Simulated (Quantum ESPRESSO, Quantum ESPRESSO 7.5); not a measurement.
# Ag(100): thickness series by an ASE script

Wanted: a thickness series of Ag(100), driven from Python.

Method: plane-wave DFT, PBE, GBRV ultrasoft pseudopotentials, in Quantum ESPRESSO 7.5.

### Step 1. Starting point

The cell holds 8 atoms: 8 Ag. Cell: a = 2.892 Å, b = 2.892 Å, c = 29.315 Å, α = 90.0°, β = 90.0°, γ = 90.0°. It derives from Ag. Vacuum lies along c.

As a file:

```
CELL_PARAMETERS angstrom
2.89207 0.00000 0.00000
0.00000 2.89207 0.00000
0.00000 0.00000 29.31500
ATOMIC_POSITIONS crystal
Ag 0.50000 0.50000 0.25584
Ag 0.00000 0.00000 0.32560
Ag 0.50000 0.50000 0.39536
Ag 0.00000 0.00000 0.46512
Ag 0.50000 0.50000 0.53488
Ag 0.00000 0.00000 0.60464
Ag 0.50000 0.50000 0.67440
Ag 0.00000 0.00000 0.74416
```

### Step 2. Running the series

ASE writes the inputs, starts pw.x and reads the results. Under ESM bc1 the zero of energy of a symmetric slab is the vacuum, so the work function is minus the Fermi level.

File run.py:

```python
import json
import numpy as np
from ase.build import fcc100
from ase.calculators.espresso import Espresso, EspressoProfile

profile = EspressoProfile(command='mpirun -n 4 pw.x -nk 4', pseudo_dir='../pseudo')
pseudopotentials = {'Ag': 'ag_pbe_v1.4.uspp.F.UPF'}
system = {'ecutwfc': 40, 'ecutrho': 200, 'occupations': 'smearing', 'smearing': 'mv', 'degauss': 0.02}


def calculator(name, kpts, **extra):
    data = dict(control=dict(tprnfor=True, verbosity='high', disk_io='none'),
                system=system | extra,
                electrons=dict(conv_thr=1e-07, mixing_beta=0.4, mixing_mode='local-TF',
                               electron_maxstep=100))
    return Espresso(profile=profile, directory=name, pseudopotentials=pseudopotentials, kpts=kpts, input_data=data)


def centre(atoms):
    z = atoms.positions[:, 2]
    atoms.positions[:, 2] -= (z.max() + z.min()) / 2  # ESM wants the slab about z = 0
    return atoms


rows = []
for n in [3, 4, 5, 6, 7, 8]:
    slab = centre(fcc100('Ag', size=(1, 1, n), a=4.09, vacuum=7.5, periodic=True))
    slab.set_initial_magnetic_moments([0.0] * n)
    slab.calc = calculator(f'n{n}', (10, 10, 1), assume_isolated='esm', esm_bc='bc1')
    energy = slab.get_potential_energy()
    work = -slab.calc.get_fermi_level()
    force = slab.get_forces()[-1, 2]
    rows.append([n, energy, work, force])
    print(f'{n} layers: E = {energy:.5f} eV, work function {work:.3f} eV, force on the top atom {force:+.3f} eV/A')

n, energy = np.array(rows)[:, :2].T
slope, offset = np.polyfit(n[1:], energy[1:], 1)
area = np.linalg.norm(np.cross(*slab.cell[:2]))
gamma = offset / (2 * area) * 16.0218
print(f'bulk energy from the slope {slope:.5f} eV an atom; unrelaxed surface energy {gamma:.3f} J/m^2')
json.dump(dict(rows=rows, slope=slope, gamma=gamma), open('result.json', 'w'))
```

Command:

```console
> OMP_NUM_THREADS=1 python run.py
```

What it wrote:

```text
3 layers: E = -12065.50998 eV, work function 4.365 eV, force on the top atom +0.098 eV/A
4 layers: E = -16087.65073 eV, work function 4.192 eV, force on the top atom +0.099 eV/A
5 layers: E = -20109.76088 eV, work function 4.145 eV, force on the top atom +0.092 eV/A
6 layers: E = -24131.84654 eV, work function 4.262 eV, force on the top atom +0.091 eV/A
7 layers: E = -28154.00008 eV, work function 4.362 eV, force on the top atom +0.112 eV/A
8 layers: E = -32176.08791 eV, work function 4.269 eV, force on the top atom +0.119 eV/A
bulk energy from the slope -4022.11136 eV an atom; unrelaxed surface energy 0.765 J/m^2
```

The job ended after 15 min (4 MPI ranks of Arm Neoverse V2, shared host; peak memory 0.99 GiB; 61 min of CPU time).

The input that ASE wrote for the first run, and its log:

```
&CONTROL
   verbosity        = 'high'
   tprnfor          = .true.
   disk_io          = 'none'
   pseudo_dir       = '../pseudo'
/
&SYSTEM
   ecutwfc          = 40
   ecutrho          = 200
   occupations      = 'smearing'
   degauss          = 0.02
   smearing         = 'mv'
   assume_isolated  = 'esm'
   esm_bc           = 'bc1'
   ntyp             = 1
   nat              = 3
   ibrav            = 0
/
&ELECTRONS
   electron_maxstep = 100
   conv_thr         = 1e-07
   mixing_mode      = 'local-TF'
   mixing_beta      = 0.4
/
&IONS
/
&CELL
/
&FCP
/
&RISM
/
ATOMIC_SPECIES
Ag 107.8682 ag_pbe_v1.4.uspp.F.UPF

K_POINTS automatic
10 10 1  0 0 0

CELL_PARAMETERS angstrom
2.89206673505298 0.00000000000000 0.00000000000000
0.00000000000000 2.89206673505298 0.00000000000000
0.00000000000000 0.00000000000000 19.09000000000000

ATOMIC_POSITIONS angstrom
Ag 0.0000000000 0.0000000000 -2.0450000000  
Ag 1.4460333675 1.4460333675 0.0000000000  
Ag 0.0000000000 0.0000000000 2.0450000000
```

```text
Program PWSCF v.7.5 starts
[citation notice left out]

     Parallel version (MPI & OpenMP), running on       4 processor cores
     Number of MPI processes:                 4
     Threads/MPI process:                     1

     MPI processes distributed on     1 nodes
[... 1 line left out ...]

Warning: card &CELL ignored
Warning: card &FCP ignored
Warning: card &RISM ignored

     Current dimensions of program PWSCF are:
     Max number of different atomic species (ntypx) = 10
     Max number of k-points (npk) =  40000
     Max angular momentum in pseudopotentials (lmaxx) =  4
     Message from routine setup:
     using ibrav=0 with symmetry is DISCOURAGED, use correct ibrav instead

     K-points division:     npool     =       4
     Subspace diagonalization in iterative solution of the eigenvalue problem:
     a serial algorithm will be used

     G-vector sticks info
     --------------------
     sticks:   dense  smooth     PW     G-vecs:    dense   smooth      PW
     Sum         481     377    121                51555    36769    6633

     Using Slab Decomposition

     bravais-lattice index     =            0
     lattice parameter (alat)  =       5.4652  a.u.
     unit-cell volume          =    1077.5046 (a.u.)^3
     number of atoms/cell      =            3
     number of atomic types    =            1
     number of electrons       =        57.00
     number of Kohn-Sham states=           35
     kinetic-energy cutoff     =      40.0000  Ry
     charge density cutoff     =     200.0000  Ry
     scf convergence threshold =      1.0E-07
     mixing beta               =       0.4000
     number of iterations used =            8  local-TF  mixing
     Exchange-correlation=  SLA  PW   PBX  PBC
                           (   1   4   3   4   0   0   0)

     Effective Screening Medium Method
     =================================
     Boundary Conditions: Vacuum-Slab-Vacuum
     total charge in unit cell        =   0.0000
     grid points for fit at edges     =        4

[... 10 lines left out ...]
     PseudoPot. # 1 for Ag read from file:
     ../pseudo/ag_pbe_v1.4.uspp.F.UPF
     Pseudo is Ultrasoft + core correction, Zval = 19.0
     Generated by new atomic code, or converted to UPF format
     Using radial grid of  887 points,  6 beta functions with:
                l(1) =   0
                l(2) =   0
                l(3) =   1
                l(4) =   1
                l(5) =   2
                l(6) =   2
     Q(r) pseudized with  6 coefficients,  rinner =    1.300   1.300   1.300
                                                       1.300   1.300

     atomic species   valence    mass     pseudopotential
     Ag               19.00   107.86820     Ag( 1.00)

     16 Sym. Ops., with inversion, found

                                    s                        frac. trans.

      isym =  1     identity

[... 609 lines left out ...]
    -0.0866   0.5873   2.5418

     occupation numbers
     1.0000   1.0000   1.0000   1.0000   1.0000   1.0000   1.0000   1.0000
     1.0000   1.0000   1.0000   1.0000   1.0000   1.0000   1.0000   1.0000
     1.0000   1.0000   1.0000   1.0000   1.0000   1.0000   1.0000   1.0000
     1.0000   1.0000   1.0000   1.0000   1.0000   1.0089   0.0000   0.0000
     0.0000   0.0000   0.0000

[... 240 lines left out ...]

     the Fermi energy is    -4.3655 ev

!    total energy              =    -886.79870448 Ry
     estimated scf accuracy    <       0.00000008 Ry
     smearing contrib. (-TS)   =       0.00055771 Ry
     internal energy E=F+TS    =    -886.79926219 Ry

     The total energy is F=E-TS. E is the sum of the following terms:
     one-electron contribution =    4694.97481526 Ry
     hartree contribution      =   -2363.32869576 Ry
     xc contribution           =     -86.86071422 Ry
     ewald contribution        =   -3131.58466748 Ry

     convergence has been achieved in  23 iterations

     negative rho (up, down):  2.312E-03 0.000E+00

     Forces acting on atoms (cartesian axes, Ry/au):

     atom    1 type  1   force =     0.00000000    0.00000000   -0.00382919
     atom    2 type  1   force =     0.00000000    0.00000000    0.00000000
     atom    3 type  1   force =     0.00000000    0.00000000    0.00382919
     The non-local contrib.  to forces
     atom    1 type  1   force =     0.00000000    0.00000000   -0.21562654
     atom    2 type  1   force =     0.00000000    0.00000000    0.00000000
     atom    3 type  1   force =     0.00000000    0.00000000    0.21562654
     The ionic contribution  to forces
     atom    1 type  1   force =    -0.00000000   -0.00000000 -297.86362373
     atom    2 type  1   force =     0.00000000    0.00000000   -0.00000000
     atom    3 type  1   force =    -0.00000000   -0.00000000  297.86362373
     The local contribution  to forces
     atom    1 type  1   force =    -0.00000000    0.00000000  298.07376890
     atom    2 type  1   force =     0.00000001    0.00000001    0.00001610
     atom    3 type  1   force =     0.00000000    0.00000000 -298.07373670
     The core correction contribution to forces
     atom    1 type  1   force =    -0.00000000   -0.00000000    0.00144970
     atom    2 type  1   force =     0.00000000    0.00000000    0.00000000
     atom    3 type  1   force =    -0.00000000   -0.00000000   -0.00144970
     The Hubbard contrib.    to forces
     atom    1 type  1   force =     0.00000000    0.00000000    0.00000000
     atom    2 type  1   force =     0.00000000    0.00000000    0.00000000
     atom    3 type  1   force =     0.00000000    0.00000000    0.00000000
     The SCF correction term to forces
     atom    1 type  1   force =    -0.00000000    0.00000000    0.00021837
     atom    2 type  1   force =    -0.00000000    0.00000000   -0.00000018
     atom    3 type  1   force =    -0.00000000    0.00000000   -0.00021880

     Total force =     0.005415     Total SCF correction =     0.000309
     Message from routine punch:
     Nothing written, as per user request (disk_io='none')

[... 1 line left out ...]

[... 1 line left out ...]

[... 1 line left out ...]

[... 3 lines left out ...]

[... 1 line left out ...]

[... 2 lines left out ...]

[... 1 line left out ...]

[... 1 line left out ...]

=------------------------------------------------------------------------------=
   JOB DONE.
=------------------------------------------------------------------------------=
```

This step gave:

* surface energy: 0.7652 J/m²
* work function of the thickest slab: 4.269 eV

Table of work function by layers:

```tsv
layers	work function (eV)
3.00	4.37
4.00	4.19
5.00	4.15
6.00	4.26
7.00	4.36
8.00	4.27
```

Force on the top atom along the normal against layers:

```tsv
layers	force on the top atom along the normal (eV/Å)
3.00	0.0985
4.00	0.0993
5.00	0.0923
6.00	0.0910
7.00	0.112
8.00	0.119
```

Energy less the bulk line's slope against layers:

```tsv
layers	energy less the bulk line's slope (meV)
3.00	824
4.00	795
5.00	796
6.00	822
7.00	779
8.00	803
```

### Step 3. The script: PBE, SSSP efficiency

Level of this step: plane-wave DFT, PBE, SSSP efficiency pseudopotentials (Quantum ESPRESSO 7.5).

run.py is the input of step 2 with these lines changed:

```diff
@@ -6,4 +6,4 @@
 profile = EspressoProfile(command='mpirun -n 4 pw.x -nk 4', pseudo_dir='../pseudo')
-pseudopotentials = {'Ag': 'ag_pbe_v1.4.uspp.F.UPF'}
-system = {'ecutwfc': 40, 'ecutrho': 200, 'occupations': 'smearing', 'smearing': 'mv', 'degauss': 0.02}
+pseudopotentials = {'Ag': 'Ag_ONCV_PBE-1.0.oncvpsp.upf'}
+system = {'ecutwfc': 45, 'ecutrho': 360, 'occupations': 'smearing', 'smearing': 'mv', 'degauss': 0.02}
```

Command:

```console
> OMP_NUM_THREADS=1 python run.py
```

What it wrote:

```text
3 layers: E = -11727.00761 eV, work function 4.337 eV, force on the top atom +0.091 eV/A
4 layers: E = -15636.32150 eV, work function 4.160 eV, force on the top atom +0.093 eV/A
5 layers: E = -19545.60304 eV, work function 4.114 eV, force on the top atom +0.085 eV/A
6 layers: E = -23454.86159 eV, work function 4.232 eV, force on the top atom +0.090 eV/A
7 layers: E = -27364.18577 eV, work function 4.333 eV, force on the top atom +0.102 eV/A
8 layers: E = -31273.44568 eV, work function 4.239 eV, force on the top atom +0.109 eV/A
bulk energy from the slope -3909.28311 eV an atom; unrelaxed surface energy 0.781 J/m^2
```

Elapsed: 16 min, on 4 MPI ranks; peak memory 1.1 GiB; 63 min of CPU time.

Numbers from this step:

| Property | Result |
| --- | --- |
| surface energy | 0.7807 J/m² |
| work function of the thickest slab | 4.239 eV |

Work function against layers:

```tsv
layers	work function (eV)
3.00	4.34
4.00	4.16
5.00	4.11
6.00	4.23
7.00	4.33
8.00	4.24
```

Force on the top atom along the normal against layers:

```tsv
layers	force on the top atom along the normal (eV/Å)
3.00	0.0914
4.00	0.0925
5.00	0.0852
6.00	0.0900
7.00	0.102
8.00	0.109
```

Table of energy less the bulk line's slope by layers:

```tsv
layers	energy less the bulk line's slope (meV)
3.00	842
4.00	811
5.00	813
6.00	837
7.00	796
8.00	819
```

### Step 4. The arithmetic

γ = (E_N − N e_bulk)/(2A). The excess of the thickest slab is 0.803 eV and A = 8.364 Å²: 0.803/(2 × 8.364) × 16.02 = 0.77 J/m² (1 eV/Å² = 16.02 J/m²); the fit's intercept gives 0.77.

### Step 5. Outcome

```
work function of the thickest slab, PBE, GBRV ultrasoft  : 4.27 eV
unrelaxed surface energy, PBE, GBRV ultrasoft            : 0.77 J/m²
work function of the thickest slab, PBE, SSSP efficiency : 4.24 eV
unrelaxed surface energy, PBE, SSSP efficiency           : 0.78 J/m²
```

In words: The thickest slab gives a work function of 4.27 eV and the series an unrelaxed surface energy of 0.77 J/m² (PBE, GBRV ultrasoft). The work function swings by 0.22 eV over 3 to 8 layers and by 0.09 eV over the last step; confined states crossing the Fermi level and the finite mesh both contribute. So 8 layers don't yet hold the work function to 0.05 eV on this mesh. The force on the top atom of the thickest slab points outwards (0.12 eV/Å). The slabs are cut from the bulk at the tabulated lattice constant and not relaxed; the surface energy comes from a straight line through the energies of all but the thinnest slab.

[Logs are printed without paths, hosts, clocks, repeated set-up lines and the standing remarks that a program may print on its own settings, such as how far it seeks lower states.]

[Hosts, paths, dates, database ids (printed as entryN), source tags and the programs' standing remarks are cut or masked in the printed files.]

[Maps of the electrostatic potential energy from the unnamed code leave out the sawtooth potential of an applied field or a dipole correction, so their vacuum need not be flat; planar profiles and work functions include it.]
